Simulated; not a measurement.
# Simulated STM of Ru(0001)-(2x1)-N, fcc site, part 3 of 3

What would an STM show on Ru(0001)-(2x1)-N, fcc site at several biases?

Plane-wave DFT, PBEsol, built-in PAW (the session's first sound run).

So far. Step 2 (Relaxing the slab): The work function of the upper face is 5.87 eV. Step 3 (Band densities for the images): Over the biases and setpoints the corrugation runs from 0.12 to 0.64 Å.

### 4. The same run with other settings

Level of this step: plane-wave DFT, PBEsol, built-in PAW; Tersoff-Hamann images.

A run with a changed input: it repeats the earlier run that gave the images with kpoints.mp_grid.grid from [12, 24, 1] to [3, 6, 1]; its output block differs too.

Contents of input.yaml:

```yaml
crystal:
  lattice:
    - [5.4, 0.0, 0.0]
    - [1.35, 2.3382685902, 0.0]
    - [0.0, 0.0, 24.9859501393]
  atoms:
    - { symbol: Ru, position: [0.33333333, 0.66666667, 0.3401911856] }
    - { symbol: Ru, position: [0.83333333, 0.66666667, 0.3401911856] }
    - { symbol: Ru, position: [0.0, 0.0, 0.4257752833] }
    - { symbol: Ru, position: [0.5, 0.0, 0.4257752833] }
    - { symbol: Ru, position: [0.3237016005, 0.6762983995, 0.5081388302] }
    - { symbol: Ru, position: [0.8348042242, 0.6651957758, 0.5106075624] }
    - { symbol: Ru, position: [-0.0880037692, 0.0880037692, 0.6026400448] }
    - { symbol: Ru, position: [0.4449482529, 0.0550517471, 0.5943782041] }
    - { symbol: "N", position: [0.1378828802, 0.3621171198, 0.6400792153] }
kpoints:
  mp_grid: { grid: [3, 6, 1] }
hamiltonian:
  xc: pbesol
scf:
  occupations: { method: fermi_dirac, width: 0.05 }
  convergence: { dr2_threshold: 1.0e-09 }
  n_extra_bands: 20
efield:
  axis: 3
  dipole_correction: true
  ramp_position: 0.97
  ramp_width: 0.06
output:
  band_densities: [{ e_range: [-1.0, 0] }, { e_range: [0, 1.0] }]
  write_potential: true
  write_density: true
  volumetric_format: npy
```

On the command line:

```
$ dft run input.yaml --threads 4 --pin off --max-ram 6144MiB --backend cpu --events-out ev --progress --plain --runs-dir out
```

Numbers of over 12 decimals in the logs are rounded to 6 here.

Output:

```text
[...]
Crystal: 9 atoms, lattice volume = 315.489 Å³
Basis set: ecut = 420 eV, 6173 PW (Γ)
Bands: 87, of which v1, the nominal top of the filled ones, is band 67 counted from 1 (66 counted from 0)
Symmetry: 2 space group operations
[...]
k-points: 8 of 18 (time reversal used)
[...]
SCF iter   1: F=—  HF=-46906.121830 eV  |F-HF|=—  |Δ(HF+E_count)|=         —  Δρ=1.64e-2  dr2=4.95e0  ethr=1.77e-3  p=-0.008 e·Å  D=-4.66e-3 V/Å  ΔV_dip=0.12 eV  dr2_dipole=7.43e-1  V_vac-E_F(+/−)=4.85/4.74 eV  ⟨swp⟩=7.8  Hψ=2961  notcnv=0  defer=35
[...]
SCF iter  12: F=-46905.940908 eV  HF=-46905.940908 eV  |F-HF|=6.98e-10  |Δ(HF+E_count)|=   2.84e-9  Δρ=2.35e-7  dr2=3.36e-10  ethr=1.00e-12  p=-0.058 e·Å  D=-3.34e-2 V/Å  ΔV_dip=0.83 eV  dr2_dipole=4.44e-11  V_vac-E_F(+/−)=5.91/5.07 eV  ⟨swp⟩=16.0  Hψ=2688  notcnv=0
SCF 1 converged in 12 iterations: F = -46905.940908 eV  dr2 = 3.36e-10
[...]
SCF converged after 12 iterations
Free energy (F): -46905.940908 eV
[...]
Internal energy: -46905.871879 eV  (E = F + TS)
E sigma→0 (E₀):  -46905.906394 eV
Entropy (-TS):   -0.069029 eV (-7.670 meV/atom)
Fermi energy:    4.829881 eV
Dipole field:    D = -0.033357 V/Å  (p = -0.058159 e·Å, saw-weighted, corrected)
Work function:   Φ+ = 5.9076 eV   Φ− = 5.0741 eV
[...]
--- Band table (eV; the first three rows and the last of 8) ---
  k-point 0: bands = [... 63 lower, 4.2413, 4.3572, 4.6829, 5.1691, 5.2619, 5.3728, 5.4742, 5.7478, ... 16 higher]
  k-point 1: bands = [... 63 lower, 3.6834, 3.8177, 3.9309, 4.1889, 4.4437, 4.8702, 5.0979, 5.2249, ... 16 higher]
  k-point 2: bands = [... 63 lower, 4.6722, 4.7819, 5.0204, 5.0981, 5.1313, 5.2065, 5.3722, 5.5349, ... 16 higher]
  k-point 7: bands = [... 63 lower, 3.7346, 4.0743, 4.2547, 4.3871, 4.4440, 4.8624, 4.8870, 5.2351, ... 16 higher]
--- Band densities, each state counted as filled ---
  window                                       electrons  max residual (eV)  cut levels
  e_range: [-1, 0]                              7.888889             2.0e-6           0
  e_range: [0, 1]                              11.777778             2.0e-4           0
```

The job ended after 11 s (4 threads of Arm Neoverse V1, shared host; peak memory 0.87 GiB).

```csv
quantity,this run,earlier run,difference
"work function, upper face (eV)",5.908,5.870,0.037
"work function, lower face (eV)",5.074,5.216,-0.14
dipole along the normal (e·Å),-0.05816,-0.04565,-0.013
decay constant at -1 V (Å⁻¹),1.417,1.416,6.8e-4
"corrugation at -1 V, setpoint from 2.5 Å (Å)",0.2901,0.3281,-0.038
decay constant at +1 V (Å⁻¹),1.331,1.355,-0.024
"corrugation at +1 V, setpoint from 2.5 Å (Å)",0.8492,0.6448,0.20
```

What moves beyond 0.01 in its unit (for the dipole 0.5 % and 5e-5 e·Å, for corrugations under 0.1 Å a tenth of their size): dipole along the normal (-0.0125 e·Å), corrugation at +1 V, setpoint from 2.5 Å (+0.204 Å), work function, lower face (-0.142 eV), corrugation at -1 V, setpoint from 2.5 Å (-0.038 Å) and work function, upper face (+0.0373 eV), among others.

The change shows in the results, which are not taken further.

### 5. Varying the input

Another changed input: it repeats the earlier run that gave the images with kpoints.mp_grid.grid from [12, 24, 1] to [6, 12, 1]; its output block differs too.

input.yaml: that of step 4 with these lines changed.

```diff
@@ -16,3 +16,3 @@
 kpoints:
-  mp_grid: { grid: [3, 6, 1] }
+  mp_grid: { grid: [6, 12, 1] }
 hamiltonian:
```

Output:

```text
[...]
Crystal: 9 atoms, lattice volume = 315.489 Å³
Basis set: ecut = 420 eV, 6173 PW (Γ)
Bands: 87, of which v1, the nominal top of the filled ones, is band 67 counted from 1 (66 counted from 0)
Symmetry: 2 space group operations
[...]
k-points: 25 of 72 (time reversal used)
[...]
SCF iter   1: F=—  HF=-46906.209195 eV  |F-HF|=—  |Δ(HF+E_count)|=         —  Δρ=1.33e-2  dr2=2.31e0  ethr=1.77e-3  p=-0.008 e·Å  D=-4.66e-3 V/Å  ΔV_dip=0.12 eV  dr2_dipole=5.62e-2  V_vac-E_F(+/−)=4.91/4.80 eV  ⟨swp⟩=7.6  Hψ=9257  notcnv=0  defer=105
[...]
SCF iter  11: F=-46906.093535 eV  HF=-46906.093535 eV  |F-HF|=2.24e-9  |Δ(HF+E_count)|=   3.80e-8  Δρ=4.98e-7  dr2=7.47e-10  ethr=1.00e-12  p=-0.044 e·Å  D=-2.52e-2 V/Å  ΔV_dip=0.63 eV  dr2_dipole=1.59e-11  V_vac-E_F(+/−)=5.87/5.24 eV  ⟨swp⟩=15.0  Hψ=10170  notcnv=0
SCF 1 converged in 11 iterations: F = -46906.093535 eV  dr2 = 7.47e-10
[...]
SCF converged after 11 iterations
Free energy (F): -46906.093535 eV
[...]
Internal energy: -46906.033212 eV  (E = F + TS)
E sigma→0 (E₀):  -46906.063374 eV
Entropy (-TS):   -0.060322 eV (-6.702 meV/atom)
Fermi energy:    4.773692 eV
Dipole field:    D = -0.025189 V/Å  (p = -0.043918 e·Å, saw-weighted, corrected)
Work function:   Φ+ = 5.8730 eV   Φ− = 5.2436 eV
[...]
--- Band table (eV; the first three rows and the last of 25) ---
  k-point 0: bands = [... 63 lower, 4.2463, 4.3543, 4.6971, 5.1689, 5.2927, 5.3735, 5.4956, 5.7858, ... 16 higher]
  k-point 1: bands = [... 63 lower, 3.9923, 4.2884, 4.4885, 4.6961, 4.9080, 5.1813, 5.3268, 5.5894, ... 16 higher]
  k-point 2: bands = [... 63 lower, 3.7030, 3.8447, 3.9528, 4.1975, 4.4440, 4.8856, 5.1425, 5.2475, ... 16 higher]
  k-point 24: bands = [... 63 lower, 4.4422, 4.5537, 4.9036, 4.9245, 5.4432, 5.5216, 5.7295, 6.0824, ... 16 higher]
--- Band densities, each state counted as filled ---
  window                                       electrons  max residual (eV)  cut levels
  e_range: [-1, 0]                              9.222222             4.5e-6           0
  e_range: [0, 1]                              10.222222             5.0e-4           0
```

It took 33 s on 4 threads; peak memory 1.3 GiB; 2.1 min of CPU time.

```
                                    quantity  this run  earlier run  difference
              work function, upper face (eV)     5.873        5.870      0.0027
              work function, lower face (eV)     5.244        5.216       0.028
               dipole along the normal (e·Å)  -0.04392     -0.04565      0.0017
                decay constant at -1 V (Å⁻¹)     1.417        1.416      0.0011
corrugation at -1 V, setpoint from 2.5 Å (Å)    0.3217       0.3281     -0.0065
                decay constant at +1 V (Å⁻¹)     1.358        1.355      0.0032
corrugation at +1 V, setpoint from 2.5 Å (Å)    0.6529       0.6448      0.0081
```

What moves beyond 0.01 in its unit (for the dipole 0.5 % and 5e-5 e·Å, for corrugations under 0.1 Å a tenth of their size): dipole along the normal (+0.00174 e·Å) and work function, lower face (+0.0276 eV).

The change shows in the results, which are not taken further.

### 6. What came out

* work function: 5.87 eV
* filled states, sample bias -0.3 V, setpoint the mean density at 2.5 Å: corrugation 0.41 Å, highest over N
* filled states, sample bias -0.3 V, setpoint the mean density at 4 Å: corrugation 0.31 Å, highest over N
* filled states, sample bias -1 V, setpoint the mean density at 2.5 Å: corrugation 0.33 Å, highest over N
* filled states, sample bias -1 V, setpoint the mean density at 4 Å: corrugation 0.18 Å, highest over N
* filled states, sample bias -2 V, setpoint the mean density at 2.5 Å: corrugation 0.31 Å, highest over N
* filled states, sample bias -2 V, setpoint the mean density at 4 Å: corrugation 0.12 Å, highest over N
* empty states, sample bias +0.3 V, setpoint the mean density at 2.5 Å: corrugation 0.58 Å, highest over N
* empty states, sample bias +0.3 V, setpoint the mean density at 4 Å: corrugation 0.39 Å, highest over N
* empty states, sample bias +1 V, setpoint the mean density at 2.5 Å: corrugation 0.64 Å, highest over N
* empty states, sample bias +1 V, setpoint the mean density at 4 Å: corrugation 0.46 Å, highest over N
* empty states, sample bias +2 V, setpoint the mean density at 2.5 Å: corrugation 0.58 Å, highest over N
* empty states, sample bias +2 V, setpoint the mean density at 4 Å: corrugation 0.36 Å, highest over N

In words: The bright spots lie over N in the filled states and over N in the empty states, with corrugations from 0.12 to 0.64 Å. Between 3 and 5 Å the density falls as exp(−2κz) with κ from 1.29 to 1.46 Å⁻¹, so the current drops by a factor of 13 to 18 per ångström. The Tersoff-Hamann model takes an s-wave tip and leaves out forces between tip and sample. Images nearer than 3 Å are at the edge of what it can describe. The in-plane cell was held at the value typed in, not relaxed. Spin-orbit coupling is left out, which matters for the bands of elements this heavy.

[Logs are printed without paths, hosts, clocks, repeated set-up lines and the standing remarks that a program may print on its own settings, such as how far it seeks lower states.]

[Hosts, paths, dates, database ids (printed as entryN), source tags and the programs' standing remarks are cut or masked in the printed files.]
